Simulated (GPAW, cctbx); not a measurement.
# CuGe2F7: deformation density and structure factors from DFT

Question: by how much does bonding change the X-ray structure factors of CuGe2F7, how firmly does DFT give the change, and what does a routine refinement make of it?

The start was made by putting kin elements into a known structure type; the compound need not exist, or be stable, in this form. All numbers below are calculated.

### 1. Relax the structure

The density hangs on the geometry, so cell and atoms are relaxed first, with the symmetry held. The cutoff is set higher than for the density because stress converges slowly with plane waves.

Settings: GPAW 26.7.0, PBE, 900 eV, 4×3×3 k-points (along the axes of the calculation cell), Fermi–Dirac width 0.05 eV, BFGS to 0.03 eV/Å.

```text
cell
1.0
     0.000000000    0.000000000    3.923000000
     3.145500000   -5.073000000    0.000000000
     3.145500000    5.073000000    0.000000000
Ge Cu F
2 1 7
Direct
0.500000000 0.308200000 0.691800000
0.500000000 0.691800000 0.308200000
0.000000000 0.000000000 0.000000000
0.500000000 0.034700000 0.323900000
0.000000000 0.305300000 0.694700000
0.500000000 0.323900000 0.034700000
0.500000000 0.500000000 0.500000000
0.500000000 0.676100000 0.965300000
0.000000000 0.694700000 0.305300000
0.500000000 0.965300000 0.676100000
```

```console
$ OMP_NUM_THREADS=1 mpirun -n 4 gpaw python run.py > gpaw.log
```

```text
BFGS:    0      -42.108039        1.003678
BFGS:    1      -42.184148        0.933497
BFGS:    2      -42.411018        0.586246
BFGS:    3      -42.428875        0.518282
...
BFGS:   28      -42.750452        0.085092
BFGS:   29      -42.764426        0.056918
BFGS:   30      -42.770493        0.014125
cell  3.9380 6.0442 6.0442  105.72 90.00 90.00
volume 138.478 A^3, largest force 0.013 eV/A, largest stress 0.13 GPa
```

After 30 steps the volume has changed by +10.6 % and the energy by -0.662 eV; the largest stress left is 0.13 GPa. It took 11 min on 4 cores of Intel(R) Xeon(R) Platinum 8488C (Sapphire Rapids) (shared host), peak memory 1.8 GiB.

Relaxed structure: Cmmm (no. 65), a = 7.2982 Å, b = 9.6367 Å, c = 3.9380 Å, α = 90.00°, β = 90.00°, γ = 90.00°.

| atom | mult. | x | y | z |
| --- | --- | --- | --- | --- |
| Ge1 | 4 | 1/2 | 0.2131 | 1/2 |
| Cu1 | 2 | 0 | 0 | 0 |
| F1 | 8 | 0.1688 | 0.1358 | 1/2 |
| F2 | 4 | 1/2 | 0.2105 | 0 |
| F3 | 2 | 1/2 | 0 | 1/2 |

### 2. The all-electron density

X-rays see the whole electron density, so the PAW density is rebuilt with its core regions. Subtracting spherical free atoms from the same code cancels the cores and leaves the deformation density Δρ, the part due to bonding.

Settings: PBE, 550 eV, 5×3×3 k-points (along the axes of the calculation cell), Fermi–Dirac width 0.05 eV; primitive cell of 10 atoms.

```console
$ OMP_NUM_THREADS=1 mpirun -n 4 gpaw python run.py > gpaw.log
```

```text
|iter:   1|       0s |  -47.379670 | -0.27 |       |
|iter:   2|       1s |  -45.082362 | -1.36 | -0.96 |
|iter:   3|       2s |  -43.692414 | -1.65 | -1.06 |
...
|iter:  13|      10s |  -41.952562c| -7.35 | -4.15c|
|iter:  14|      11s |  -41.952543c| -7.11 | -4.56c|
|iter:  15|      12s |  -41.952542c| -7.82c| -5.08c|
```

```text
grid (48, 70, 70)  electrons 156.000  moved by bonding 2.061 e
deformation density beyond 0.5 A of the nuclei: max 0.218, min -0.119 e/A^3
atom        x       y       z   Voronoi charge  moment
Ge1    0.5000  0.2869  0.7131      0.412       0.00
Ge2    0.5000  0.7131  0.2869      0.412       0.00
Cu3    0.0000  0.0000  0.0000      0.372       0.00
F 4    0.5000  0.0331  0.3046     -0.195       0.00
F 5    0.0000  0.2895  0.7105     -0.117       0.00
F 6    0.5000  0.3046  0.0331     -0.195       0.00
F 7    0.5000  0.5000  0.5000     -0.182       0.00
F 8    0.5000  0.6954  0.9669     -0.195       0.00
F 9    0.0000  0.7105  0.2895     -0.117       0.00
F 10   0.5000  0.9669  0.6954     -0.195       0.00
mean inner potential of superposed free atoms 11.592 V
total magnetic moment 0.000 muB
```

Deformation density in a plane through the shortest contact of the Ge atom at the origin, in 0.01 e/Å³ (clipped at ±99); x from -1.6 to 3.5 Å, y from 2.4 down to -2.4 Å:

```text
 -4  -6  -4   1   7   6  -2   3   2   0   0   0   0  -1   0   5
  8   0  -1   3  15   .   .  11   4   0   0  -1  -1   0   4   7
 11   2  -1   2  11   .   .  10   3   0  -1  -1  -1   1   6   .
 16   4  -1  -1   6  18  15   4   0  -1   0   0   0   0   2   4
  6   2  -4  -7  -5  -3  -3  -5  -2   1   4   4   2   0   0   1
  0  -2  -6  -7  -2   .  -9  -7   5  12   .   9   3   0  -1   0
 -1  -3  -5  -2   .   .   .  -5  13   .   .   .   1   0   0   0
  2   2   1  -1   1   .  -7  -5   7  13   .  11   6   1  -1   0
  7   4   6   2  -3  -6  -7  -5  -1   2   4   5   3  -1  -1   2
  .   .   6   2  -3  -4  -2  -1  -1  -1  -1  -2  -4  -4  -2   2
  .   .   8   1  -1   0   4   8   7   3   0  -6  -8  -5  -2   2
  9   7   3   0  -1   1   6   .   .  13   8  -5  -5   .   .  -1
  1   1   0   0   0   0  -1   .   .   2  11  -6   .   .   .  -2
```

Atoms in or within 0.15 Å of the plane: Ge (0.0, 0.0), Ge (2.9, -2.3), F (1.9, 0.0), F (-1.6, -1.3), F (1.0, -2.3), F (0.3, 1.9) Å. Dots mark points within about 0.45 Å of a nucleus; large values next to them are atomic features.

F gains most (-0.17 e) and Ge loses most (+0.41 e), in averages over each element's sites; F is the most electronegative element, but the order of the others doesn't follow electronegativity. Such charges fall far short of formal ones, since overlapping free atoms already put density on their neighbours. Along the shortest contact from the Ge atom at the map's origin, Ge–F at 1.91 Å, Δρ is +0.06 e/Å³ at the midpoint and highest, +0.21, 1.29 Å from Ge (points within 0.5 Å of a nucleus left out): little sits at the middle, as in a polar contact, whose build-up shifts to the more electronegative atom. At the midpoints of other shortest contacts it is -0.02 (F–F, 2.46 Å), -0.01 (Cu–F, 2.67 Å) and -0.03 (Ge–Cu, 3.39 Å) e/Å³. Point values carry grid noise of about 0.01 e/Å³. The run needed 15 iterations, 21 s.

### 3. Structure factors

The Fourier components of Δρ, added to those of the free atoms, give the static X-ray structure factors; the Mott–Bethe relation turns them into the Fourier components V of the potential that fast electrons feel.

```text
static structure factors of the conventional cell: F in electrons, V (Mott-Bethe) in volts
   h  k  l      d  |F| table  |F| free   |F| DFT   change   |V| free  |V| DFT  change %
   1  1  0  5.8180    23.875    23.830    23.668   -0.162     0.573    0.663     15.8
   0  2  0  4.8183    72.654    72.680    72.424   -0.256     2.754    2.852      3.6
   0  0  1  3.9380   108.935   108.916   109.696    0.780     3.871    3.671     -5.2
   2  0  0  3.6491   177.821   177.689   177.038   -0.651     5.426    5.569      2.6
   1  1  1  3.2612    64.009    63.909    63.256   -0.653     1.684    1.799      6.8
   0  2  1  3.0492   113.522   113.594   112.052   -1.542     2.912    3.149      8.1
   1  3  0  2.9401    99.273    99.216    98.115   -1.101     2.556    2.714      6.2
   2  2  0  2.9090    52.947    53.220    52.909   -0.311     1.657    1.700      2.6
   2  0  1  2.6766    13.222    13.827    12.341   -1.485     0.057    0.234    306.8
   0  4  0  2.4092    84.005    83.837    82.909   -0.929     1.846    1.936      4.8
   3  1  0  2.3587    30.463    30.398    31.852    1.454     1.397    1.264     -9.6
   1  3  1  2.3559    33.544    32.910    34.361    1.451     1.355    1.222     -9.8
   2  2  1  2.3398    96.362    96.265    95.039   -1.226     1.944    2.055      5.7
   0  4  1  2.0551    33.355    32.824    34.040    1.216     1.364    1.279     -6.2
```

The largest X-ray change is -1.54 e on 021, 1.4 % of |F|. For electrons V goes as (Z − F)/g², so a change of F counts against Z − F, which is small at low angle and wherever the atoms' terms cancel: |V| of 110 moves by +15.8 % (0.57 to 0.66 V) against -0.7 % in |F|. The last three rows still change by up to 1.45 e; the table stops while the angles are still low. The tabulated Hartree–Fock atoms differ from the free DFT atoms by up to 0.63 e, so the choice of reference atom matters too.

### 4. The functional ladder

The same geometry is run with other functionals, to see whether the bonding signal is larger than the spread between approximations. Free atoms are LDA for LDA and PBE otherwise; meta-GGAs and hybrids keep PBE cores. Any other changed setting is in the row's label.

```csv
run,ΔF 021 (e),ΔF 201 (e),ΔF 310 (e),q(F) (e),moved (e),time
PBE,-1.542,-1.485,+1.454,-0.171,2.061,21 s
LDA,-1.531,-1.371,+1.309,-0.169,1.929,22 s
r2SCAN,-1.646,-1.676,+1.550,-0.185,2.267,45 s
```

At the base's settings ΔF(021) spans -1.646 to -1.531 e, a spread of 7 % of the PBE value; over the three listed reflections the spread is at most 21 %, so sign and size hold across the functionals. Times are from shared hosts.

### 5. Refining ordinary atoms against data with bonding

Routine crystallography fits spherical atoms. To see the bias, intensities are simulated from tabulated atoms plus the DFT change ΔF, so that bonding alone can misfit (6360 reflections of the full sphere, merged to the counts below, to 0.45 Å, 1 % proportional noise plus counting noise, assumed isotropic U as listed, Δρ smeared by the mean U) and refined with cctbx over different ranges.

```csv
range,data,R1,GooF,U Ge1 (true 0.0062),U Cu1 (true 0.0064),U F1 (true 0.0091),U F2 (true 0.0091),largest shift (Å),"Δρ max, min (e/Å³)"
all data,934,0.0073,1.16,0.0062,0.0064,0.0090,0.0090,0.0011,"0.52, -0.47"
"low resolution, d > 0.84",163,0.0059,1.70,0.0061,0.0063,0.0089,0.0088,0.0004,"0.17, -0.14"
"high order, d < 0.75",712,0.0084,0.99,0.0062,0.0064,0.0089,0.0090,0.0012,"0.39, -0.43"
"occupancies free, d > 0.7",268,0.0057,1.32,0.0062,0.0064,0.0098,0.0097,0.0014,"0.15, -0.21"
```

With all data GooF is 1.16, diluted by the many high-angle data; the misfit shows at low resolution; the top residual peak lies 0.33 Å from F and 2.08 Å from Ge. No U is off by more than 3 s.u. at low resolution. With Ge1 held at 1 and the scale free, the other occupancies refine to Cu1 1.002(0.001), F1 1.021(0.003), F2 1.018(0.004) and F3 1.021(0.005), on sites that are all full: they absorb part of the misfit, and only ratios to the fixed site mean anything.

### 6. Answer

Bonding moves 2.06 e in the primitive cell of CuGe2F7 and changes the structure factors of the conventional cell in the table above by at most 1.54 e (021, 1.4 %), and among reflections above 2 % of the strongest by up to 10.7 % (201). The shortest bond, Ge–F, has Δρ = +0.06 e/Å³ at its midpoint, low for a shared bond; with the charge transfer this is a polar contact. At the base's settings ΔF(021) spans -1.646 to -1.531 e, a spread of 7 % of the PBE value; over the three listed reflections the spread is at most 21 %, so sign and size hold across the functionals. With all data GooF is 1.16, diluted by the many high-angle data. Limits: static density, frozen cores, no spin–orbit coupling; no Hubbard U on Cu.

[Outputs are excerpts: Python notices, other lines and further rows are left out; steps that failed or that the build refused (PBEsol, TPSS) are not shown.]

[Logs are printed without paths, hosts, clocks, repeated set-up lines and the standing remarks that a program may print on its own settings, such as how far it seeks lower states.]
